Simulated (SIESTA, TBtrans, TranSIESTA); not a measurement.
# Green-function transport: B chain with a C atom bridging one bond, part 3 of 5

Aim: the current through B chain with a C atom bridging one bond as the bias grows, with the potential solved under bias. The current runs along the third cell vector; the first and last atoms are layers of the leads.

SIESTA 5.4.2, TranSIESTA 5.4.2 and TBtrans 5.4.2; LDA, numerical atomic orbitals (SZP), PseudoDojo norm-conserving files converted to PSML; Green functions with half-infinite leads (the session's first sound run).

So far, transmission at the Fermi level: step 4 (transmission at zero bias) 0.922. Also open channels of the lead: step 4 2.00.

### Step 6. Transmission and current under bias, bias 0.25 V

This step: LDA, numerical atomic orbitals (SZP), PseudoDojo norm-conserving files converted to PSML; open system by non-equilibrium Green functions (TBtrans 5.4.2).

The transmission is formed anew from the Hamiltonian under bias, and the current is its integral weighted by the difference of the leads' Fermi functions.

TBT.fdf reads:

```
TS.Voltage 0.25 eV
%block TBT.k
  1 0 0 0.0
  0 1 0 0.0
  0 0 1 0.0
%endblock TBT.k
%block TBT.Contour.line
  from -2.0125 eV to 2.0125 eV
  delta 0.025 eV
  method mid-rule
%endblock TBT.Contour.line
TBT.T.Bulk true
TBT.DOS.Gf true
TBT.T.Eig 3
TBT.Elecs.Eta 0.0001 eV
TBT.DOS.A true
TBT.Current.Orb true
%include DEV.fdf
```

On the command line:

```sh
$ OMP_NUM_THREADS=1 mpirun -n 2 tbtrans TBT.fdf > main.tbt0.25.out
```

Output:

```text
[set-up: chosen lines alone; mixer, timer, moment and ruler lines and repeats of a warning are left out throughout]
                           *  WELCOME TO TBtrans  *
reinit: Reading from file TBT.fdf
reinit: System Label: DEV
tbt: Number of transport k-points = 1
tbt: Electronic temperature (reference)             =  300.0000 K
tbt: Voltage                                        =    0.2500 Volts
tbt:           >> Electrodes <<
tbt: >> Left
tbt:   Chemical shift                               =    0.125000 eV
tbt:   Electronic temperature                       =  300.000000 K
tbt:   Electrode self-energy imaginary Eta          =  0.1000E-03 eV
tbt: >> Right
tbt:   Chemical shift                               =   -0.125000 eV
tbt:   Electronic temperature                       =  300.000000 K
tbt:   Electrode self-energy imaginary Eta          =  0.1000E-03 eV
ts:              >> TBtrans contour <<
 Left principal cell is perfect!
 Right principal cell is perfect!
Region (5): [A]-device
  [ 6 -- 10 ]
  [ 1 -- 5 ]
  [ 6 -- 10 ]
  [ 11 -- 15 ]
  [ 6 -- 10 ]
Region (2): [TRI] device region
tbt: [memory] sum of electrode and sparse: 507.832 kB
tbt: Estimated file size of DEV.TBT.nc: 1.370 MB
[...]
Currents (ensure entire Fermi function window):
Left -> Right, V [V] / I [A]: 0.250000     V / 0.894930E-05 A
Left -> Right, V [V] / P [W]: 0.250000     V / -.107890E-05 W
```

Wall time 1.5 s (2 MPI ranks of Arm Neoverse V1, shared host); peak memory 0.18 GiB.

This step gave:

| Quantity | Value |
| --- | --- |
| transmission at the Fermi level | 0.9215 |
| current | 1.79e-5 A, both spins |

One spin; bias 0.25 V; set to 0 where a lead has no channel. Transmission against energy, zero at the mean Fermi level:

energy (eV), transmission and a bar:
```
   -2.000       0.00 
   -1.900       0.00 
   -1.800       0.00 
   -1.700       0.00 
   -1.600       0.00 
   -1.500       0.00 
   -1.400       0.00 
   -1.300       0.00 
   -1.200       0.00 
   -1.100       0.00 
   -1.000       0.00 
   -0.900       0.00 
   -0.800       0.00 
   -0.700       0.38 #######
   -0.600       0.56 ##########
   -0.500       0.66 ############
   -0.400       0.72 #############
   -0.300       0.77 ##############
   -0.200       0.82 ###############
   -0.100       0.87 ################
    0.000       0.92 #################
    0.100       0.98 ##################
    0.200       1.05 ###################
    0.300       1.13 #####################
    0.400       1.22 #######################
    0.500       1.33 #########################
    0.600       1.44 ###########################
    0.700       1.54 ############################
    0.800       1.60 ##############################
    0.875       1.62 ##############################
    0.900       1.62 ##############################
    1.000       1.59 #############################
    1.100       1.52 ############################
    1.200       1.43 ##########################
    1.300       1.33 #########################
    1.400       1.25 #######################
    1.500       1.17 ######################
    1.600       1.10 ####################
    1.700       1.05 ###################
    1.800       1.00 ##################
    1.900       0.96 ##################
    2.000       0.93 #################
```

The current is 17.9 μA for both spins, so I/V is 0.924 G0. TBtrans prints one spin, half of that. By hand: Landauer's sum over the window from -0.125 to 0.125 eV: T at five even points is 0.858, 0.889, 0.921, 0.957, 0.996, Simpson's rule gives a mean of 0.923, and I ≈ 77.48 µS × 0.923 × 0.25 V = 17.9 μA, with sharp Fermi edges.

### Step 7. The open system under bias, bias 0.5 V

This step: LDA, numerical atomic orbitals (SZP), PseudoDojo norm-conserving files converted to PSML; open system by non-equilibrium Green functions (TranSIESTA 5.4.2).

The bias moves on to 0.5 V from the last converged density.

DEV.fdf reads:

```
SystemLabel DEV
NumberOfAtoms 15
NumberOfSpecies 2
%block ChemicalSpeciesLabel
  1 5 B
  2 6 C
%endblock ChemicalSpeciesLabel
LatticeConstant 1.0 Ang
%block LatticeVectors
  9.000000 0.000000 0.000000
  0.000000 9.000000 0.000000
  0.000000 0.000000 21.900000
%endblock LatticeVectors
AtomicCoordinatesFormat Ang
%block AtomicCoordinatesAndAtomicSpecies
  4.500000 4.500000 0.775000 1
  4.500000 4.500000 2.325000 1
  4.500000 4.500000 3.875000 1
  4.500000 4.500000 5.425000 1
  4.500000 4.500000 6.975000 1
  4.500000 4.500000 8.525000 1
  4.500000 4.500000 10.075000 1
  5.553000 4.500000 10.950000 2
  4.500000 4.500000 11.825000 1
  4.500000 4.500000 13.375000 1
  4.500000 4.500000 14.925000 1
  4.500000 4.500000 16.475000 1
  4.500000 4.500000 18.025000 1
  4.500000 4.500000 19.575000 1
  4.500000 4.500000 21.125000 1
%endblock AtomicCoordinatesAndAtomicSpecies
XC.Functional LDA
XC.Authors PW92
PAO.BasisSize SZP
PAO.EnergyShift 0.01 Ry
PAO.SplitNorm 0.15
Mesh.Cutoff 250 Ry
ElectronicTemperature 300 K
Spin non-polarized
MaxSCFIterations 120
SCF.MustConverge true
SCF.DM.Tolerance 0.002
SCF.H.Tolerance 0.03 eV
TS.SCF.DM.Tolerance 0.0001
TS.SCF.H.Tolerance 3.675e-04 Ry
SCF.Mixer.Method Pulay
SCF.Mixer.Weight 0.1
SCF.Mixer.History 4
WriteMullikenPop 1
%block kgrid.MonkhorstPack
  1 0 0 0.0
  0 1 0 0.0
  0 0 7 0.0
%endblock kgrid.MonkhorstPack
%block TS.Elecs
  Left
  Right
%endblock TS.Elecs
%block TS.Elec.Left
  HS ELEC.TSHS
  chemical-potential Left
  semi-inf-direction -A3
  electrode-position 1
  bulk true
  Eta 0.0001 eV
  Out-of-core true
  tbt.Out-of-core false
%endblock TS.Elec.Left
%block TS.Elec.Right
  HS ELEC.TSHS
  chemical-potential Right
  semi-inf-direction +A3
  electrode-position end -1
  bulk true
  Eta 0.0001 eV
  Out-of-core true
  tbt.Out-of-core false
%endblock TS.Elec.Right
%block TS.ChemPots
  Left
  Right
%endblock TS.ChemPots
%block TS.ChemPot.Left
  mu V/2
  contour.eq
    begin
      C-Left
      T-Left
    end
%endblock TS.ChemPot.Left
%block TS.Contour.C-Left
  part circle
  from -30.0 eV + V/2 to -10 kT + V/2
  points 25
  method g-legendre
%endblock TS.Contour.C-Left
%block TS.Contour.T-Left
  part tail
  from prev to inf
  points 10
  method g-fermi
%endblock TS.Contour.T-Left
%block TS.ChemPot.Right
  mu -V/2
  contour.eq
    begin
      C-Right
      T-Right
    end
%endblock TS.ChemPot.Right
%block TS.Contour.C-Right
  part circle
  from -30.0 eV - V/2 to -10 kT - V/2
  points 25
  method g-legendre
%endblock TS.Contour.C-Right
%block TS.Contour.T-Right
  part tail
  from prev to inf
  points 10
  method g-fermi
%endblock TS.Contour.T-Right
TS.Elecs.Neglect.Principal true
TS.Contours.Eq.Pole 2.5 eV
%block TS.Contours.nEq
  neq
%endblock TS.Contours.nEq
%block TS.Contour.nEq.neq
  part line
  from -|V|/2 - 5 kT to |V|/2 + 5 kT
  delta 0.02 eV
  method mid-rule
%endblock TS.Contour.nEq.neq
SaveElectrostaticPotential true
DM.UseSaveDM true
SolutionMethod transiesta
TS.Voltage 0.5 eV
TS.SCF.dQ.Converge false
TS.Contours.nEq.Eta 0.005 eV
```

On the command line:

```sh
$ OMP_NUM_THREADS=1 mpirun -n 2 siesta DEV.fdf > main.scf0.5.out
```

Output:

```text
[...]
initatomlists: Number of atoms, orbitals, and projectors:     15   135   120
siesta: k-grid: Number of k-points = 4
ts: Voltage                                         =    0.5000 Volts
Attempting to read DM, EDM from TSDE file... Succeeded...
InitMesh: MESH = 90 x 90 x 216 = 1749600
[...]
iscf     Eharris(eV)        E_KS(eV)     FreeEng(eV)     dDmax    Ef(eV) dHmax(eV)
[...]
ts-scf:    6    -1732.181929    -1732.187541    -1732.187541  0.000298 -6.782530  0.004098
ts-q:    14.912    14.002     1.015    14.002     0.997 -0.121E-01
[...]
ts-q:    14.912    14.002     1.015    14.002     0.998 -0.121E-01
ts-scf:    9    -1732.186796    -1732.186717    -1732.186717  0.000086 -6.782530  0.000909
[...]
SCF Convergence by DM+H criterion
max |DM_out - DM_in|         :     0.0000857235
max |H_out - H_in|      (eV) :     0.0009093957
     Q(TS) - Q(dev)          :    -0.0120815065
SCF cycle converged after 9 iterations
Total charge                  [Q]  :     45.98792
Excess charge                [dQ]  : -1.20815E-02
siesta:         Total =   -1244.535082
siesta:         Fermi =      -6.782530
dhscf: Vacuum level (max, mean) =    0.191067   -0.168414 eV
Job completed
```

Run time: 9.2 s. Hardware: 2 MPI ranks; peak memory 0.54 GiB.

Electrostatic, mean over the points within 1.5 Å of the atoms' projections. Potential energy less that at 0 V, bias 0.5 V against z:

```
z (Å)  potential energy less that at 0 V, bias 0.5 V (eV)
  0.0                                               0.250
  0.5                                               0.244
  1.0                                               0.237
  1.5                                               0.231
  2.0                                               0.225
  2.5                                               0.219
  3.0                                               0.213
  3.5                                               0.208
  4.0                                               0.203
  4.5                                               0.200
  5.0                                               0.197
  5.5                                               0.198
  6.0                                               0.201
  6.5                                               0.204
  7.0                                               0.205
  7.5                                               0.204
  8.0                                               0.202
  8.5                                               0.177
  9.0                                               0.131
  9.5                                              0.0913
 10.0                                              0.0589
 10.5                                              0.0424
 11.0                                              0.0207
 11.5                                            -0.00741
 12.0                                             -0.0424
 12.5                                             -0.0910
 13.0                                              -0.144
 13.5                                              -0.198
 14.0                                              -0.221
 14.5                                              -0.223
 15.0                                              -0.222
 15.5                                              -0.217
 16.0                                              -0.211
 16.5                                              -0.207
 17.0                                              -0.205
 17.5                                              -0.207
 18.0                                              -0.210
 18.5                                              -0.214
 19.0                                              -0.218
 19.5                                              -0.224
 20.0                                              -0.229
 20.5                                              -0.235
 21.0                                              -0.241
 21.5                                              -0.247
```

The open region is not held to a fixed charge; it ends 0.012 electron under neutrality, which is small. Over a third of the bias falls in the electrode layers or within 2 Å of them; a longer scattering region was not tried.

### Step 8. Transmission and current under bias, bias 0.5 V

This step: LDA, numerical atomic orbitals (SZP), PseudoDojo norm-conserving files converted to PSML; open system by non-equilibrium Green functions (TBtrans 5.4.2).

Edit TBT.fdf of step 6 so:

```diff
@@ -1,2 +1,2 @@
-TS.Voltage 0.25 eV
+TS.Voltage 0.5 eV
 %block TBT.k
```

On the command line:

```sh
$ OMP_NUM_THREADS=1 mpirun -n 2 tbtrans TBT.fdf > main.tbt0.5.out
```

Output:

```text
[set-up: chosen lines alone; mixer, timer, moment and ruler lines and repeats of a warning are left out throughout]
                           *  WELCOME TO TBtrans  *
reinit: Reading from file TBT.fdf
reinit: System Label: DEV
tbt: Number of transport k-points = 1
tbt: Electronic temperature (reference)             =  300.0000 K
tbt: Voltage                                        =    0.5000 Volts
tbt:           >> Electrodes <<
tbt: >> Left
tbt:   Chemical shift                               =    0.250000 eV
tbt:   Electronic temperature                       =  300.000000 K
[...]
tbt:   Electronic temperature                       =  300.000000 K
tbt:   Electrode self-energy imaginary Eta          =  0.1000E-03 eV
ts:              >> TBtrans contour <<
 Left principal cell is perfect!
 Right principal cell is perfect!
Region (5): [A]-device
  [ 6 -- 10 ]
  [ 1 -- 5 ]
  [ 6 -- 10 ]
  [ 11 -- 15 ]
  [ 6 -- 10 ]
Region (2): [TRI] device region
tbt: [memory] sum of electrode and sparse: 507.832 kB
tbt: Estimated file size of DEV.TBT.nc: 1.370 MB
[...]
Currents (ensure entire Fermi function window):
Left -> Right, V [V] / I [A]: 0.500000     V / 0.179796E-04 A
Left -> Right, V [V] / P [W]: 0.500000     V / -.424447E-05 W
```

Wall time 1.5 s (2 MPI ranks); peak memory 0.18 GiB.

One spin; bias 0.5 V; set to 0 where a lead has no channel. Table of transmission by energy, zero at the mean Fermi level:

energy (eV), transmission and a bar:
```
   -2.000       0.00 
   -1.900       0.00 
   -1.800       0.00 
   -1.700       0.00 
   -1.600       0.00 
   -1.500       0.00 
   -1.400       0.00 
   -1.300       0.00 
   -1.200       0.00 
   -1.100       0.00 
   -1.000       0.00 
   -0.900       0.00 
   -0.800       0.00 
   -0.700       0.00 
   -0.600       0.36 #######
   -0.500       0.60 ###########
   -0.400       0.70 #############
   -0.300       0.77 ##############
   -0.200       0.82 ###############
   -0.100       0.87 ################
    0.000       0.92 #################
    0.100       0.98 ##################
    0.200       1.04 ###################
    0.300       1.12 #####################
    0.400       1.21 ######################
    0.500       1.32 ########################
    0.600       1.42 ##########################
    0.700       1.52 ############################
    0.800       1.60 ##############################
    0.900       1.62 ##############################
    1.000       1.60 ##############################
    1.100       1.53 ############################
    1.200       1.44 ###########################
    1.300       1.35 #########################
    1.400       1.26 #######################
    1.500       1.18 ######################
    1.600       1.11 #####################
    1.700       1.05 ####################
    1.800       1.01 ###################
    1.900       0.96 ##################
    2.000       0.93 #################
```

The current is 36.0 μA for both spins, so I/V is 0.928 G0. TBtrans prints one spin, half of that.

### Step 9. Self-consistent junction under bias, bias 0.75 V

This step: LDA, numerical atomic orbitals (SZP), PseudoDojo norm-conserving files converted to PSML; open system by non-equilibrium Green functions (TranSIESTA 5.4.2).

The bias moves on to 0.75 V from the last converged density.

Edit DEV.fdf of step 7 so:

```diff
@@ -136,3 +136,3 @@
 SolutionMethod transiesta
-TS.Voltage 0.5 eV
+TS.Voltage 0.75 eV
 TS.SCF.dQ.Converge false
```

On the command line:

```sh
$ OMP_NUM_THREADS=1 mpirun -n 2 siesta DEV.fdf > main.scf0.75.out
```

Output:

```text
[...]
initatomlists: Number of atoms, orbitals, and projectors:     15   135   120
siesta: k-grid: Number of k-points = 4
ts: Voltage                                         =    0.7500 Volts
Attempting to read DM, EDM from TSDE file... Succeeded...
InitMesh: MESH = 90 x 90 x 216 = 1749600
[...]
iscf     Eharris(eV)        E_KS(eV)     FreeEng(eV)     dDmax    Ef(eV) dHmax(eV)
[...]
ts-scf:    8    -1732.089091    -1732.090410    -1732.090410  0.000120 -6.782530  0.002551
ts-q:    14.921    14.002     1.011    14.002     0.990 -0.148E-01
[...]
ts-q:    14.921    14.002     1.011    14.002     0.990 -0.147E-01
ts-scf:   11    -1732.090906    -1732.090760    -1732.090760  0.000048 -6.782530  0.000288
[...]
SCF Convergence by DM+H criterion
max |DM_out - DM_in|         :     0.0000475832
max |H_out - H_in|      (eV) :     0.0002881217
     Q(TS) - Q(dev)          :    -0.0147494613
SCF cycle converged after 11 iterations
Total charge                  [Q]  :     45.98525
Excess charge                [dQ]  : -1.47495E-02
siesta:         Total =   -1244.439126
siesta:         Fermi =      -6.782530
dhscf: Vacuum level (max, mean) =    0.316080   -0.170065 eV
Job completed
```

Run time: 10 s. Hardware: 2 MPI ranks; peak memory 0.6 GiB.

Electrostatic, mean over the points within 1.5 Å of the atoms' projections. Potential energy less that at 0 V, bias 0.75 V against z:

z (Å), potential energy less that at 0 V, bias 0.75 V (eV) and a bar from the least value:
```
        0      0.375 ##############################
        1      0.355 #############################
        2      0.336 ############################
        3      0.317 ############################
        4      0.300 ###########################
        5      0.288 ##########################
        6      0.290 ###########################
        7      0.291 ###########################
        8      0.285 ##########################
        9      0.185 ######################
       10      0.092 ##################
       11      0.046 #################
       12     -0.058 ############
       13     -0.218 ######
       14     -0.335 #
       15     -0.335 #
       16     -0.317 ##
       17     -0.307 ##
       18     -0.313 ##
       19     -0.327 #
       20     -0.343 #
       21     -0.361
```

The open region is not held to a fixed charge; it ends 0.015 electron under neutrality, which is small. Over a third of the bias falls in the electrode layers or within 2 Å of them; a longer scattering region was not tried.

### Step 10. Transmission and current under bias, bias 0.75 V

This step: LDA, numerical atomic orbitals (SZP), PseudoDojo norm-conserving files converted to PSML; open system by non-equilibrium Green functions (TBtrans 5.4.2).

Edit TBT.fdf of step 8 so:

```diff
@@ -1,2 +1,2 @@
-TS.Voltage 0.5 eV
+TS.Voltage 0.75 eV
 %block TBT.k
```

On the command line:

```sh
$ OMP_NUM_THREADS=1 mpirun -n 2 tbtrans TBT.fdf > main.tbt0.75.out
```

Output:

```text
[set-up: chosen lines alone; mixer, timer, moment and ruler lines and repeats of a warning are left out throughout]
                           *  WELCOME TO TBtrans  *
reinit: Reading from file TBT.fdf
reinit: System Label: DEV
tbt: Number of transport k-points = 1
tbt: Electronic temperature (reference)             =  300.0000 K
tbt: Voltage                                        =    0.7500 Volts
tbt:           >> Electrodes <<
tbt: >> Left
tbt:   Chemical shift                               =    0.375000 eV
tbt:   Electronic temperature                       =  300.000000 K
[...]
tbt:   Electronic temperature                       =  300.000000 K
tbt:   Electrode self-energy imaginary Eta          =  0.1000E-03 eV
ts:              >> TBtrans contour <<
 Left principal cell is perfect!
 Right principal cell is perfect!
Region (5): [A]-device
  [ 6 -- 10 ]
  [ 1 -- 5 ]
  [ 6 -- 10 ]
  [ 11 -- 15 ]
  [ 6 -- 10 ]
Region (2): [TRI] device region
tbt: [memory] sum of electrode and sparse: 507.832 kB
tbt: Estimated file size of DEV.TBT.nc: 1.370 MB
[...]
Currents (ensure entire Fermi function window):
Left -> Right, V [V] / I [A]: 0.750000     V / 0.271504E-04 A
Left -> Right, V [V] / P [W]: 0.750000     V / -.931652E-05 W
```

The job ended after 1.5 s (2 MPI ranks; peak memory 0.19 GiB).

One spin; bias 0.75 V; set to 0 where a lead has no channel. Transmission against energy, zero at the mean Fermi level:

```
energy (eV)  transmission
     -2.000             0
     -1.900             0
     -1.800             0
     -1.700             0
     -1.600             0
     -1.500             0
     -1.400             0
     -1.300             0
     -1.200             0
     -1.100             0
     -1.000             0
     -0.900             0
     -0.800             0
     -0.700             0
     -0.600             0
     -0.500         0.186
     -0.400         0.646
     -0.300         0.761
     -0.200         0.829
     -0.100         0.882
      0.000         0.932
      0.100         0.985
      0.200          1.05
      0.300          1.12
      0.400          1.20
      0.500          1.30
      0.600          1.40
      0.700          1.50
      0.800          1.58
      0.900          1.62
      0.925          1.62
      1.000          1.61
      1.100          1.55
      1.200          1.47
      1.300          1.37
      1.400          1.28
      1.500          1.20
      1.600          1.13
      1.700          1.07
      1.800          1.01
      1.900         0.972
      2.000         0.936
```

The current is 54.3 μA for both spins, so I/V is 0.934 G0. TBtrans prints one spin, half of that.

(Continued in part 4 of 5.)

[Logs are printed without paths, hosts, clocks, repeated set-up lines and the standing remarks that a program may print on its own settings, such as how far it seeks lower states.]

[Hosts, paths, dates, database ids (printed as entryN), source tags and the programs' standing remarks are cut or masked in the printed files.]

[The hand estimate by Mott's formula is printed only where it lies within 25 % of the full integral.]
